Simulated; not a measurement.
Entries from a set of simulations; values are calculated unless marked as measured.

## Work function of Na(110): what the settings cost and change

The cell holds 7 atoms: 7 Na. Its edges and angles: a = 3.663 Å, b = 3.663 Å, c = 35.946 Å, α = 90.0°, β = 90.0°, γ = 70.5°. Vacuum lies along c.

| Property | Result |
| --- | --- |
| method | plane-wave DFT, PBE, built-in PAW (and 7 further levels or steps) |
| program | unnamed code |
| settings of one run | metal Na, face 110, setting PBE, built-in PAW (420 eV) |
| cost | 10 runs, 16 min in all on 2 threads of Arm Neoverse V2, shared host (the runs of this entry) |
| notes | The program’s warnings: xc potential rough in thin density. The ladder’s slabs use the tabulated experimental lattice constant (two decimals; a low-temperature value for the alkali metals). |
| work function, PBE, built-in PAW (420 eV) | 2.836 eV |
| work function, LDA, built-in PAW (420 eV) | 2.956 eV |
| work function, RPBE, built-in PAW (420 eV) | 2.765 eV |
| work function, r2SCAN, built-in PAW (500 eV) | 2.843 eV |
| work function, PBE, all layers relaxed | 2.823 eV |

PBE on the default files gives 2.84 eV, and the settings tried spread the value from 2.77 to 2.96 eV. At one geometry LDA lies 0.12 eV above PBE.

[Hosts, paths, dates, database ids (printed as entryN), source tags and the programs' standing remarks are cut or masked in the printed files.]

[Maps of the electrostatic potential energy from the program leave out the sawtooth potential of an applied field or a dipole correction, so their vacuum need not be flat; planar profiles and work functions include it.]
